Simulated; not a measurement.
# Ionisation potential and electron affinity of BAs (honeycomb bilayer)

Wanted: ionisation potential and electron affinity of BAs (honeycomb bilayer) from density functionals and G0W0.

Calculated with an electronic-structure code; density functionals and G0W0, plane waves, PAW, Coulomb interaction cut off across the vacuum.

Most raw output is cut from this account.

## (1) The structure

The cell holds 4 atoms: 2 B and 2 As. Its edges and angles: a = 3.371 Å, b = 3.371 Å, c = 30.500 Å, α = 90.0°, β = 90.0°, γ = 120.0°. Regions: layer 1 (BAs-hc), 2 atoms (1 B and 1 As); layer 2 (BAs-hc), 2 atoms (1 B and 1 As). Vacuum lies along c.

The structure was relaxed with PBE-D3(BJ). The runs that relaxed it are not among those shown. The Coulomb interaction is cut off across the vacuum.

## (2) PBE, 6×6×1 mesh

The cheap functional maps the bands first; the places of the edges decide which points the dearer methods must see.

This step: DFT, PBE, plane waves, PAW; PAW set soft_1.

The input, input.yaml:

```yaml
crystal:
  lattice:
    - [3.371343881, 0.0, 0.0]
    - [-1.6856719405, 2.9196694459, 0.0]
    - [0.0, 0.0, 30.5]
  atoms:
    - { symbol: B, position: [0.3333333333, 0.6666666667, 0.4413039236] }
    - { symbol: As, position: [0.6666666667, 0.3333333333, 0.4398083649] }
    - { symbol: B, position: [0.0, 0.0, 0.5601916351] }
    - { symbol: As, position: [0.3333333333, 0.6666666667, 0.5584860113] }
  periodic: [true, true, false]
kpoints:
  mp_grid: { grid: [6, 6, 1] }
  band_path:
    path:
      - [0, 0, 0]
      - [0.5, 0, 0]
      - [0.3333333333333, 0.3333333333333, 0]
      - [0, 0, 0]
    npoints: 10
hamiltonian:
  xc: pbe
  pseudopotentials: { kind: paw, paw: { folder: soft_1 } }
scf:
  occupations: { method: fermi_dirac, width: 0.02 }
  n_extra_bands: 5
output:
  eigenvalues: true
  write_density: true
  write_potential: true
  elf: true
  volumetric_format: npy
```

Started as:

```
> dft run input.yaml --threads 4 --pin off --max-ram 17510MiB --backend cpu --events-out ev --progress --plain --runs-dir out
```

Run time: 4.5 s. Hardware: 4 threads of Arm Neoverse V1, shared host; peak memory 0.56 GiB; 17 s of CPU time.

Numbers from this step:

* filled bands: 18
* gap: 0.5204 eV
* valence top at: K
* conduction bottom at: K
* least direct gap: 0.5204 eV
* cell height: 30.50 Å
* thickness between outer atoms: 3.672 Å
* ionisation potential (top face): 4.753 eV
* electron affinity (top face): 4.232 eV

The gap is direct, at (0.333, 0.333, 0.000).

The planar mean of the electrostatic potential energy by height above the sheet's middle:

```
height above the sheet's middle (Å)  planar mean of the electrostatic potential energy (eV)
                                 -8                                                   0.124
                                 -7                                                   0.124
                                 -6                                                   0.124
                                 -5                                                   0.118
                                 -4                                                -0.00676
                                 -3                                                   -2.22
                                 -2                                                   -13.4
                                 -1                                                   -6.53
                                  0                                                  -0.733
                                  1                                                   -7.20
                                  2                                                   -14.1
                                  3                                                   -2.33
                                  4                                                  -0.249
                                  5                                                  -0.131
                                  6                                                  -0.125
                                  7                                                  -0.124
                                  8                                                  -0.124
```

## (3) HSE06, 6×6×1 mesh

HSE06 mixes in a quarter of exact exchange at short range. Exchange couples all pairs of k points, which makes a full band path dear, so levels are read on the mesh and at chosen points.

This step: DFT, HSE06, plane waves, PAW; PAW set soft_1.

input.yaml: that of step 2 with these lines changed.

```diff
@@ -14,13 +14,9 @@
   band_path:
-    path:
-      - [0, 0, 0]
-      - [0.5, 0, 0]
-      - [0.3333333333333, 0.3333333333333, 0]
-      - [0, 0, 0]
-    npoints: 10
+    path: [[0.0, 0.0, 0.0], [0.5, 0.0, 0.0], [0.3333333333, 0.3333333333, 0.0]]
+    npoints: 1
 hamiltonian:
-  xc: pbe
+  xc: hse06
   pseudopotentials: { kind: paw, paw: { folder: soft_1 } }
 scf:
-  occupations: { method: fermi_dirac, width: 0.02 }
+  occupations: { method: fixed }
   n_extra_bands: 5
@@ -28,5 +24 @@
   eigenvalues: true
-  write_density: true
-  write_potential: true
-  elf: true
-  volumetric_format: npy
```

Elapsed: 68 s, on 4 threads; peak memory 3.7 GiB.

Numbers from this step:

| Property | Result |
| --- | --- |
| gap | 0.9401 eV |
| valence top at | K |
| conduction bottom at | K |
| least direct gap | 0.9401 eV |
| cell height | 30.50 Å |
| thickness between outer atoms | 3.672 Å |
| ionisation potential (top face) | 5.077 eV |
| electron affinity (top face) | 4.137 eV |
| exact-exchange fraction | 0.25 |

The gap stands +0.42 eV against PBE.

## (4) G0W0@PBE, 196 bands, 6×6×1 mesh

G0W0 replaces the xc potential by the self-energy, built once from these orbitals. Only a window of levels is corrected, while the sums run over the empty bands that the input names. This step takes PAW set soft_1 files.

This step: G0W0 on PBE, plane waves, PAW; PAW set soft_1.

input.yaml: that of step 3 with these lines changed.

```diff
@@ -13,7 +13,4 @@
   mp_grid: { grid: [6, 6, 1] }
-  band_path:
-    path: [[0.0, 0.0, 0.0], [0.5, 0.0, 0.0], [0.3333333333, 0.3333333333, 0.0]]
-    npoints: 1
 hamiltonian:
-  xc: hse06
+  xc: pbe
   pseudopotentials: { kind: paw, paw: { folder: soft_1 } }
@@ -21,4 +18,7 @@
   occupations: { method: fixed }
-  n_extra_bands: 5
-output:
-  eigenvalues: true
+gw:
+  n_empty_bands: 178
+  ecut_chi: 41
+  qp_bands: [v2, c2]
+  qp_kpoints: band_edges
+  screening: { model: contour_deformation }
```

Elapsed: 50 s, on 4 threads; peak memory 1.6 GiB.

This step gave:

| Property | Result |
| --- | --- |
| bands summed | 196 |
| plane waves in the screening matrix | 181 |
| G0W0 gap on the mesh | 0.9705 eV |
| k of the valence top | 0.3333, 0.3333, 0 |
| k of the conduction bottom | 0.3333, 0.3333, 0 |
| starting gap on the mesh | 0.5204 eV |
| least direct G0W0 gap on the computed points | 0.9705 eV |

The gap on the mesh goes from 0.52 eV to 0.97 eV, a correction of +0.45 eV. Between the two edge states, bare exchange in place of the xc potential would open the gap by 4.28 eV, and correlation takes back 3.83 eV.

## (5) G0W0@PBE, 460 bands, 6×6×1 mesh

Bands and screening cutoff are moved together, since each hides the error of the other.

input.yaml: that of step 4 with these lines changed.

```diff
@@ -18,5 +18,6 @@
   occupations: { method: fixed }
+  convergence: { dr2_threshold: 1.0e-10 }
 gw:
-  n_empty_bands: 178
-  ecut_chi: 41
+  n_empty_bands: 442
+  ecut_chi: 75.0
   qp_bands: [v2, c2]
```

Wall time 4.4 min (4 threads); peak memory 4.1 GiB; 17 min of CPU time.

Numbers from this step:

| Property | Result |
| --- | --- |
| bands summed | 460 |
| plane waves in the screening matrix | 469 |
| G0W0 gap on the mesh | 0.9888 eV |
| k of the valence top | 0.3333, 0.3333, 0 |
| k of the conduction bottom | 0.3333, 0.3333, 0 |
| starting gap on the mesh | 0.5203 eV |
| least direct G0W0 gap on the computed points | 0.9888 eV |

Against the run with 6×6×1 mesh, 178 empty bands, screening to 41 eV, PAW set soft_1 files, the gap moves by +0.018 eV.

## (6) Edges on one scale

Energies in eV below the vacuum level of the top face. Times are wall times on 4 threads of Arm Neoverse V1, shared host, good to a factor of about two.

```
              level   mesh  ionisation potential  electron affinity  difference     time
                PBE  6×6×1                  4.75               4.23        0.52    4.5 s
              HSE06  6×6×1                  5.08               4.14        0.94     68 s
G0W0@PBE, 196 bands  6×6×1                  4.82               3.85        0.97     50 s
G0W0@PBE, 460 bands  6×6×1                  5.05               4.06        0.99  4.4 min
```

## (7) Results

- PBE: IP 4.75 eV, EA 4.23 eV
- HSE06: IP 5.08 eV, EA 4.14 eV
- G0W0@PBE, 460 bands (short of the band limit): IP 5.05 eV, EA 4.06 eV
- estimated G0W0 limit: IP 5.21 eV, EA 4.21 eV
- known limits: not at the basis limit; coarse mesh for a sheet; no spin-orbit coupling

In words: From 196 to 460 bands the ionisation potential grows by +0.23 eV while the gap changes by +0.02 eV. A line in one over the bands estimates limits of 5.21 eV and 4.21 eV. Against PBE, G0W0 at that limit moves the valence edge by −0.46 eV and the conduction edge by +0.02 eV. The sheet has a dipole: the vacuum levels of its two faces differ (by 0.25 eV in one of the runs), so the bottom face's values shift. Absolute G0W0 levels, the valence edge above all, usually converge more slowly with bands than the gap, and all values hold for this one mesh. The mesh in the plane is coarse for a sheet; gap and any exciton binding can still move on denser ones. The many-body steps are scalar-relativistic: spin-orbit coupling is not in them.

[Paths, hosts, dates, memory and timing lines, banners, echoed tables and standing remarks are left out of the program output.]

[Logs are printed without paths, hosts, clocks, repeated set-up lines and the standing remarks that a program may print on its own settings, such as how far it seeks lower states.]

[Runs of the session that timed out or met a known fault of the program may be left out.]

[Cells called generated may have been cut or substituted from an entry of the Crystallography Open Database or the Materials Project.]

[Hosts, paths, dates, database ids (printed as entryN), source tags and the programs' standing remarks are cut or masked in the printed files.]
